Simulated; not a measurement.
# Pb3Se2S (Se on 67 % of the S sites, one arrangement): spectral function in the small cell's zone, part 2 of 3

Aim: the bands of Pb3Se2S (Se on 67 % of the S sites, one arrangement) unfolded onto the small cell's zone, to see what the second element does to them. Spin–orbit coupling is left out of the bands unless a step names it.

DFT, PBE, plane-wave PAW, default files, scalar-relativistic.

So far: The structure; Relaxing the atoms; Effective bands.

The structure was built from a prototype and need not be the compound's stable phase.

### 3. Effective bands (continued)

A(k,E), total over k along the path and E. Zero: valence-band maximum.

Ten even steps from '0' (0.00 eV⁻¹) to '9' (4.16 eV⁻¹), each cell a mean:
```
121143001230233321510000131120
000012333211000220250000110033
020020000132000200033000300000
000000000003102200014101200200
002200000001332000013614002100
000000000000201000002272132000
000000000000031000000200300000
000000000000000000000122000000
000000000000000000000041000000
000000000000031000000222000000
002100000000212000003101333100
021100000001122310042241000200
951200000003312489976535000000
246320000242101332210001200020
000482103541013000000000310011
000026775100020000000000220026
000001000001300000000000041220
000002000013000000000000006300
000000323320000000000000000232
000000010000000000000000000001
000000000000000000000000000000
330000000000000033200000000000
```
Columns: k along the path (Å⁻¹) from 0 to 4.66 (not evenly spaced); rows upwards: E (eV) from -6.56 to 4.36.

Peaks of A(k,E) at the labelled points: for each region the eleven nearest the zero at most, each over 6 % of that point's highest, and the highest may be left out; weight and spread sum the levels within three half widths or 0.3 eV, so near peaks share levels. Peaks of the spectral function:

| point | weight on | E (eV) | A (1/eV) | weight near the peak | rms spread of levels (eV) |
| --- | --- | --- | --- | --- | --- |
| Γ | total | -6.22 | 3.874 | 0.977 | 0 |
| Γ | total | -2 | 9.097 | 2.894 | 0.048 |
| X | total | -5.1 | 3.946 | 0.987 | 0 |
| X | total | -3.36 | 7.365 | 1.997 | 0.061 |
| X | total | 3.66 | 3.775 | 0.978 | 0.037 |
| U | total | -4.7 | 3.903 | 0.994 | 0.032 |
| U | total | -2.82 | 3.797 | 0.997 | 0.03 |
| U | total | -2.48 | 3.886 | 0.98 | 0.063 |
| U | total | 2.74 | 0.331 | 0.079 | 0.098 |
| U | total | 3.32 | 3.358 | 0.826 | 0 |
| U | total | 3.8 | 1.269 | 1.066 | 0.125 |
| U | total | 4.1 | 3.34 | 0.825 | 0 |
| K | total | -4.7 | 3.922 | 0.992 | 0 |
| K | total | -2.88 | 3.815 | 0.923 | - |
| K | total | -2.46 | 4.054 | 0.98 | 0 |
| K | total | 3.36 | 3.934 | 0.974 | 0 |
| K | total | 4.04 | 3.959 | 0.974 | 0 |
| K | total | 4.4 | 0.978 | 0.206 | 0.029 |
| L | total | -1.7 | 3.602 | 1.607 | 0.075 |
| L | total | -1.56 | 4.565 | 1.949 | 0.116 |
| L | total | 0 | 4.136 | 1.942 | 0.144 |
| L | total | 0.28 | 4.195 | 1.942 | 0.144 |
| L | total | 1.76 | 7.77 | 2 | 0.037 |
| W | total | -4.34 | 7.279 | 1.984 | 0.037 |
| W | total | -0.86 | 3.131 | 0.972 | 0.041 |
| W | total | 1.96 | 3.845 | 0.988 | 0.014 |
| W | total | 4.1 | 0.775 | 0.198 | 0.073 |

Edge weights, by row:

| state (among the solved points) | E (eV) | k1 | k2 | k3 | weight |
| --- | --- | --- | --- | --- | --- |
| valence top | 0 | 0 | 0.5 | 0 | 0.959 |
| valence top | 0 | 0.6667 | 0.1667 | 0.3333 | 0.021 |
| valence top | 0 | 0.3333 | 0.8333 | 0.6667 | 0.021 |
| conduction bottom | 0.276 | 0.5 | 0.5 | 0.5 | 0.976 |
| conduction bottom | 0.276 | 0.8333 | 0.8333 | 0.1667 | 0.012 |
| conduction bottom | 0.276 | 0.1667 | 0.1667 | 0.8333 | 0.012 |

The DOS has structure finer than the step of the table below, so its rows give means over 1 eV, whole bins alone (the curve runs from -18.8 to 4.11 eV). Peaks (eV: height): total -16.9: 263; Se 4p -3.7: 4.35, -2.7: 7.23, -1.9: 6.58, -0.9: 6.97; Pb 6s -8.3: 11.4, -0.9: 2.07; Pb 6p -3.7: 3.97, 1.7: 6.10, 2.4: 8.71, 3.0: 7.18; S 3p -3.7: 2.93, -2.7: 4.84, -1.9: 3.65, -0.9: 2.24.

Table of DOS by E, zero at the valence-band maximum; means over each step; 7 of 8 lines; values in states/eV/cell:

| E (eV) | total | Se 4p | Pb 6s | Pb 6p | S 3p | Se 4s | S 3s |
| --- | --- | --- | --- | --- | --- | --- | --- |
| -18 | 0 | 0 | 0 | 0 | 0 | 0 | 0 |
| -17 | 60.0 | 0.0825 | 0.00356 | 0.0323 | 0.0392 | 0.109 | 0.0505 |
| -16 | 0.00617 | 0 | 0 | 0 | 0 | 0 | 0 |
| -15 | 0 | 0 | 0 | 0 | 0 | 0 | 0 |
| -14 | 0.220 | 0.00120 | 0.0522 | 0.0152 | 4.7e-4 | 0.114 | 0.0371 |
| -13 | 5.44 | 0.0373 | 0.503 | 0.827 | 0.0149 | 3.29 | 0.718 |
| -12 | 6.34 | 0.0104 | 0.152 | 0.733 | 0.00326 | 2.96 | 2.33 |
| -11 | 0 | 0 | 0 | 0 | 0 | 0 | 0 |
| -10 | 0 | 0 | 0 | 0 | 0 | 0 | 0 |
| -9 | 1.50 | 0.245 | 1.09 | 0.0164 | 0.119 | 0.0157 | 0.00978 |
| -8 | 9.10 | 1.04 | 6.85 | 0.119 | 0.490 | 0.361 | 0.218 |
| -7 | 1.36 | 0.101 | 0.925 | 0.00421 | 0.0532 | 0.177 | 0.0999 |
| -6 | 0.0366 | 2.7e-4 | 0.0255 | 0 | 1.5e-4 | 0.00662 | 0.00400 |
| -5 | 1.30 | 0.469 | 0.0242 | 0.558 | 0.235 | 0.00248 | 9.0e-4 |
| -4 | 6.00 | 2.27 | 0.137 | 2.14 | 1.35 | 0.0345 | 0.0149 |
| -3 | 10.4 | 4.45 | 0.226 | 2.70 | 2.81 | 0.0663 | 0.0350 |
| -2 | 10.5 | 5.46 | 0.472 | 1.64 | 2.68 | 0.0647 | 0.0362 |
| -1 | 7.37 | 3.88 | 1.10 | 0.764 | 1.45 | 0.0450 | 0.0244 |
| 0 | 0.575 | 0.231 | 0.0949 | 0.120 | 0.0872 | 0.0193 | 0.0122 |
| 1 | 2.98 | 0.231 | 0.0509 | 2.09 | 0.121 | 0.222 | 0.150 |
| 2 | 7.58 | 0.479 | 0.0934 | 5.99 | 0.299 | 0.290 | 0.147 |
| 3 | 7.16 | 0.889 | 0.0889 | 5.12 | 0.514 | 0.110 | 0.0498 |

Sums over each group's atoms; a table of it gives point samples, which can step over narrow peaks. The DOS of the group by E, zero at the valence-band maximum; 7 of 10 lines; values in states/eV:

| E (eV) | Se7: Se 4p | S8: S 3p | Pb1: Pb 6s | Pb1: Pb 6p | Se7: Se 4s | Pb3: Pb 6s | S8: S 3s |
| --- | --- | --- | --- | --- | --- | --- | --- |
| -18 | 0 | 0 | 0 | 0 | 0 | 0 | 0 |
| -17 | 0.204 | 0.0964 | 0.00613 | 0.0555 | 0.316 | 0.00300 | 0.146 |
| -16 | 0 | 0 | 0 | 0 | 0 | 0 | 0 |
| -15 | 0 | 0 | 0 | 0 | 0 | 0 | 0 |
| -14 | 0 | 0 | 1.0e-4 | 0 | 2.7e-4 | 4.9e-5 | 9.4e-5 |
| -13 | 0.0401 | 0.0169 | 0.349 | 0.482 | 2.62 | 0.180 | 0.566 |
| -12 | 0.00505 | 0.00191 | 0.0671 | 0.373 | 1.74 | 0.0497 | 3.07 |
| -11 | 0 | 0 | 0 | 0 | 0 | 0 | 0 |
| -10 | 0 | 0 | 0 | 0 | 0 | 0 | 0 |
| -9 | 0.0561 | 0.0268 | 0.154 | 4.7e-4 | 8.1e-5 | 0.0615 | 6.7e-5 |
| -8 | 0.957 | 0.444 | 4.17 | 0.0725 | 0.327 | 2.38 | 0.206 |
| -7 | 0.0613 | 0.0337 | 0.395 | 7.2e-4 | 0.124 | 0.160 | 0.0724 |
| -6 | 0 | 0 | 0.0135 | 0 | 0.00495 | 0.00538 | 0.00299 |
| -5 | 0.284 | 0.135 | 0.00259 | 0.233 | 4.3e-4 | 0.00110 | 1.3e-4 |
| -4 | 1.52 | 0.898 | 0.0625 | 1.00 | 0.0297 | 0.0323 | 0.0110 |
| -3 | 3.53 | 2.27 | 0.142 | 1.49 | 0.0670 | 0.0705 | 0.0274 |
| -2 | 6.29 | 3.35 | 0.228 | 1.09 | 0.0705 | 0.111 | 0.0370 |
| -1 | 5.29 | 2.00 | 0.943 | 0.727 | 0.0472 | 0.622 | 0.0365 |
| 0 | 0.175 | 0.0738 | 0.0731 | 0.0109 | 0.00272 | 0.0243 | 0.00170 |
| 1 | 0.196 | 0.105 | 0.0433 | 1.34 | 0.223 | 0.0253 | 0.165 |
| 2 | 0.347 | 0.208 | 0.0543 | 3.16 | 0.247 | 0.0270 | 0.121 |
| 3 | 1.01 | 0.682 | 0.0680 | 3.92 | 0.127 | 0.0280 | 0.0599 |
| 4 | 1.83 | 1.13 | 0.0348 | 5.10 | 0.0406 | 0.0233 | 0.0144 |

Simulated valence spectra by photon energy, shown to 13 eV, since a deeper line would dwarf them at some energies; the 100 % can be that line's tail at the edge; this run's widths, added to any smearing of the DOS itself: Gaussian 0.2 eV, Lorentzian 0.1 eV plus 0.08 an eV of depth. Table of intensity by binding energy, zero at the valence-band maximum; values in % of the maximum within 13 eV:

| binding energy (eV) | 21.2 eV | 60 eV | 400 eV | 1486.7 eV | 5950 eV |
| --- | --- | --- | --- | --- | --- |
| -1.0 | 1.52 | 4.59 | 2.50 | 3.42 | 2.87 |
| -0.5 | 2.38 | 5.10 | 3.42 | 4.22 | 3.50 |
| 0.0 | 7.09 | 6.82 | 8.42 | 8.26 | 6.78 |
| 0.5 | 30.7 | 14.1 | 32.1 | 27.5 | 21.8 |
| 1.0 | 79.4 | 30.1 | 81.1 | 65.5 | 50.2 |
| 1.5 | 72.9 | 29.4 | 73.6 | 57.6 | 40.4 |
| 2.0 | 98.7 | 40.4 | 99.9 | 74.1 | 49.5 |
| 2.5 | 94.2 | 39.6 | 93.7 | 70.4 | 50.1 |
| 3.0 | 80.5 | 35.9 | 79.8 | 60.0 | 44.1 |
| 3.5 | 68.9 | 31.6 | 66.2 | 51.9 | 40.4 |
| 4.0 | 42.2 | 22.7 | 40.6 | 33.8 | 27.6 |
| 4.5 | 28.4 | 18.1 | 27.3 | 24.6 | 21.1 |
| 5.0 | 12.9 | 13.6 | 14.1 | 14.7 | 13.1 |
| 5.5 | 5.07 | 11.9 | 7.97 | 10.4 | 9.89 |
| 6.0 | 3.54 | 12.5 | 7.74 | 11.0 | 11.3 |
| 6.5 | 4.12 | 14.3 | 10.8 | 14.9 | 17.0 |
| 7.0 | 6.59 | 17.0 | 17.2 | 22.5 | 27.9 |
| 7.5 | 13.2 | 21.6 | 30.7 | 38.2 | 51.3 |
| 8.0 | 20.7 | 26.0 | 42.5 | 52.1 | 72.3 |
| 8.5 | 18.2 | 26.4 | 36.1 | 45.1 | 60.6 |
| 9.0 | 7.72 | 24.6 | 19.0 | 26.6 | 31.8 |
| 9.5 | 3.19 | 26.0 | 12.9 | 20.6 | 21.5 |
| 10.0 | 1.75 | 29.4 | 12.5 | 21.1 | 20.4 |
| 10.5 | 1.15 | 34.6 | 14.7 | 24.5 | 23.0 |
| 11.0 | 0.825 | 42.1 | 20.3 | 31.6 | 29.6 |
| 11.5 | - | 54.9 | 34.3 | 47.3 | 44.7 |
| 12.0 | - | 76.8 | 64.8 | 80.0 | 77.6 |
| 12.5 | - | 92.9 | 79.3 | 99.9 | 99.9 |

Maxima picked by a test of local sharpness, so broad peaks and shoulders can be missing; peaks within 0.45 eV of a curve's cut are left out. Valence peaks, by row:

| photon energy (eV) | binding energy (eV) | height (% of the maximum within 13 eV) | main shell | its share (%) |
| --- | --- | --- | --- | --- |
| 21.2 | 8.214 | 21.78 | Se 4p | 45.14 |
| 21.2 | 2.714 | 100 | Se 4p | 62.82 |
| 21.2 | 2.014 | 98.92 | Se 4p | 69.57 |
| 21.2 | 0.9135 | 83.66 | Se 4p | 75.07 |
| 60 | 16.86 | 2381 | Pb 5d | 99.96 |
| 60 | 8.264 | 26.97 | Pb 5d | 67.31 |
| 60 | 2.714 | 42.88 | S 3p | 45.93 |
| 60 | 2.014 | 40.47 | S 3p | 45.08 |
| 60 | 0.9135 | 30.64 | S 3p | 38.03 |
| 400 | 16.86 | 480.7 | Pb 5d | 99.34 |
| 400 | 12.41 | 80.05 | Se 4s | 47.01 |
| 400 | 8.164 | 43.44 | Pb 6s | 47.76 |
| 400 | 2.714 | 99.71 | Se 4p | 51.04 |
| 400 | 2.014 | 100 | Se 4p | 55.75 |
| 400 | 0.9135 | 84.78 | Se 4p | 60.02 |
| 1487 | 16.86 | 1231 | Pb 5d | 99.77 |
| 1487 | 12.51 | 100 | Se 4s | 40.46 |
| 1487 | 8.164 | 53.21 | Pb 6s | 55.5 |
| 1487 | 2.664 | 73.7 | Se 4p | 61.41 |
| 1487 | 2.014 | 74.25 | Se 4p | 66.43 |
| 1487 | 0.9135 | 69.16 | Se 4p | 65.08 |
| 5950 | 16.86 | 1031 | Pb 5d | 99.71 |
| 5950 | 12.51 | 100 | Se 4s | 48.56 |
| 5950 | 8.114 | 73.8 | Pb 6s | 75.1 |
| 5950 | 2.714 | 52.45 | Se 4p | 45.67 |
| 5950 | 2.214 | 50.96 | Se 4p | 48.99 |
| 5950 | 0.9135 | 53.32 | Se 4p | 44.91 |

Shapes are the site's partial DOS without matrix elements, which overweights lines from ligand s bands. The intensity by emission energy less the core level's binding energy, zero at the valence-band maximum; read off at these points; 7 of 10 lines; values in % of the unpolarised maximum:

| emission energy less the core level's binding energy (eV) | Se K-beta valence | Se K-beta valence, E along x | Se K-beta valence, E along y | Se K-beta valence, E along z | Se L3-N1 | S K-beta | S K-beta, E along x |
| --- | --- | --- | --- | --- | --- | --- | --- |
| -18.0 | 1.56 | 1.55 | 1.55 | 1.58 | 4.77 | 0.488 | 0.499 |
| -17.0 | 1.88 | 1.87 | 1.87 | 1.91 | 7.33 | 0.814 | 0.840 |
| -16.0 | 2.06 | 2.05 | 2.05 | 2.09 | 10.4 | 0.656 | 0.676 |
| -15.0 | 2.27 | 2.26 | 2.26 | 2.30 | 18.2 | 0.566 | 0.578 |
| -14.0 | 2.69 | 2.67 | 2.67 | 2.72 | 41.1 | 0.677 | 0.691 |
| -13.0 | 3.33 | 3.31 | 3.31 | 3.37 | 88.6 | 0.942 | 0.964 |
| -12.0 | 4.17 | 4.14 | 4.14 | 4.24 | 83.3 | 1.07 | 1.10 |
| -11.0 | 5.57 | 5.52 | 5.52 | 5.66 | 34.8 | 1.40 | 1.44 |
| -10.0 | 8.27 | 8.18 | 8.18 | 8.44 | 16.7 | 2.48 | 2.56 |
| -9.0 | 13.0 | 12.9 | 12.9 | 13.3 | 12.2 | 6.91 | 7.21 |
| -8.0 | 17.1 | 16.9 | 16.9 | 17.5 | 14.2 | 12.1 | 12.6 |
| -7.0 | 18.2 | 18.0 | 18.0 | 18.5 | 11.0 | 6.90 | 7.17 |
| -6.0 | 23.0 | 22.9 | 22.9 | 23.2 | 5.69 | 6.75 | 6.85 |
| -5.0 | 37.7 | 37.6 | 37.6 | 37.8 | 3.65 | 17.5 | 17.6 |
| -4.0 | 63.3 | 63.2 | 63.2 | 63.4 | 3.68 | 49.1 | 49.9 |
| -3.0 | 90.2 | 90.5 | 90.5 | 89.5 | 4.28 | 90.8 | 91.1 |
| -2.2 | 100.0 | 101 | 101 | 97.7 | 4.20 | 98.1 | 92.9 |
| -2.0 | 99.5 | 101 | 101 | 97.1 | 4.03 | 95.8 | 89.8 |
| -1.0 | 80.4 | 81.1 | 81.1 | 79.1 | 3.02 | 60.0 | 60.7 |
| 0.0 | 45.5 | 45.3 | 45.3 | 45.7 | 1.58 | 14.3 | 14.9 |
| 1.0 | 23.1 | 23.0 | 23.0 | 23.1 | 0.977 | 4.73 | 4.76 |

Sums over each group's atoms; left-over states aren't shared out by site. Site centres, by row:

| group | element | shell | occupied states | centre of occupied part (eV) | centre up to the window's top (eV) |
| --- | --- | --- | --- | --- | --- |
| Pb1 | Pb | 6s | 7.761 | -7.179 | -6.953 |
| Pb1 | Pb | 6p | 6.396 | -4.69 | 0.07252 |
| Pb1 | Pb | 5d | 39.99 | -16.81 | -16.8 |
| Pb3 | Pb | 6s | 3.887 | -7.224 | -7 |
| Pb3 | Pb | 6p | 3.179 | -4.643 | 0.1542 |
| Pb3 | Pb | 5d | 19.99 | -16.86 | -16.86 |
| Se7 | Se | 4s | 7.252 | -11.97 | -10.8 |
| Se7 | Se | 4p | 18.29 | -2.861 | -2.123 |
| S8 | S | 3s | 3.587 | -11.67 | -10.41 |
| S8 | S | 3p | 9.336 | -2.976 | -2.102 |

Window up to 4.1 eV. Shell moments, by row:

| element | shell | occupied states an atom | centre of occupied part (eV) | rms width of occupied part (eV) | centre up to the window's top (eV) | rms width up to the window's top (eV) |
| --- | --- | --- | --- | --- | --- | --- |
| Pb | 6s | 1.941 | -7.194 | 2.89 | -6.968 | 3.211 |
| Pb | 6p | 1.596 | -4.674 | 3.775 | 0.1002 | 4.22 |
| Pb | 5d | 9.997 | -16.83 | 0.6938 | -16.82 | 0.752 |
| Se | 4s | 1.813 | -11.97 | 2.255 | -10.8 | 4.422 |
| Se | 4p | 4.572 | -2.861 | 2.143 | -2.123 | 2.814 |
| S | 3s | 1.793 | -11.67 | 2.29 | -10.41 | 4.489 |
| S | 3p | 4.668 | -2.976 | 2.02 | -2.102 | 2.848 |

Recipe: projected DOS times atomic cross section and asymmetry factor (unpolarised light, 54.7° from the beam), occupied states only, Fermi edge at 300 K, a Lorentzian width of 0.1 eV growing by 0.08 eV per eV of binding energy, and a resolution of 0.2 eV. Curves are cut 10 eV under the photon energy, above any shell that the free atom's threshold puts out of reach, or at the lower edge of the window: 11.1 eV at 21.2 eV, 18.8 eV at 60 eV, 18.8 eV at 400 eV, 18.8 eV at 1486.7 eV and 18.8 eV at 5950 eV. Matrix elements of the solid and inelastic losses aren't modelled, nor non-dipole terms, which matter above 3 keV.

How the area divides among the shells (%):

| shell | 21.2 eV | 60 eV | 400 eV | 1486.7 eV | 5950 eV |
| --- | --- | --- | --- | --- | --- |
| Pb 6s | 5.8 | 0.1 | 3.2 | 2.2 | 4.9 |
| Pb 6p | 13.5 | 0.3 | 1.3 | 1.1 | 2.2 |
| Pb 5d | 0.0 | 97.1 | 67.3 | 86.2 | 84.1 |
| Se 4s | 0.0 | 0.4 | 5.8 | 3.1 | 4.3 |
| Se 4p | 63.5 | 0.5 | 11.5 | 5.1 | 3.1 |
| S 3s | 0.0 | 0.4 | 3.9 | 1.4 | 1.1 |
| S 3p | 17.1 | 1.1 | 7.1 | 1.0 | 0.2 |

States with weight above 0.08 nearest the zero at Γ of the zone, within the window kept, -6.8 to 4.4 eV (levels that the program groups as degenerate share a row):

| E (eV) | weight, total |
| --- | --- |
| -6.23 | 0.98 |
| -2.67 | 0.09 |
| -2.05 | 0.81 |
| -2.01 | 0.99 |
| -1.95 | 0.91 |
| -1.88 | 0.19 |

States with weight above 0.08 nearest the zero at X of the zone, within the window kept, -6.8 to 4.4 eV (levels that the program groups as degenerate share a row):

| E (eV) | weight, total |
| --- | --- |
| -5.10 | 0.99 |
| -3.37 | 0.91 |
| -3.34 | 0.99 |
| -3.07 | 0.08 |
| 3.66 | 0.94 |

States with weight above 0.08 nearest the zero at U of the zone, within the window kept, -6.8 to 4.4 eV (levels that the program groups as degenerate share a row):

| E (eV) | weight, total |
| --- | --- |
| -4.70 | 0.98 |
| -2.91 | 0.17 |
| -2.83 | 0.82 |
| -2.48 | 0.93 |
| 3.32 | 0.83 |
| 3.79 | 0.24 |
| 4.09 | 0.82 |

States with weight above 0.08 nearest the zero at K of the zone, within the window kept, -6.8 to 4.4 eV (levels that the program groups as degenerate share a row):

| E (eV) | weight, total |
| --- | --- |
| -4.70 | 0.99 |
| -2.89 | 0.92 |
| -2.46 | 0.98 |
| 3.35 | 0.97 |
| 4.03 | 0.97 |
| 4.41 | 0.18 |

The largest force component on a free atom is 0.004 eV/Å, so the atoms are at rest for these settings too.

Measured cost: 31 s on 8 threads of Arm Neoverse N1, shared host (SCF, states at listed k-points, fields at the nuclei and DOS, PBE, Pb3Se2S, 12 atoms, k-mesh 4×4×4, cutoff 420 eV).

(Continued in part 3 of 3.)

[Logs are printed without paths, hosts, clocks, repeated set-up lines and the standing remarks that a program may print on its own settings, such as how far it seeks lower states.]

[Hosts, paths, dates, database ids (printed as entryN), source tags and the programs' standing remarks are cut or masked in the printed files.]

[Maps of the electrostatic potential energy from the program leave out the sawtooth potential of an applied field or a dipole correction, so their vacuum need not be flat; work functions include it.]
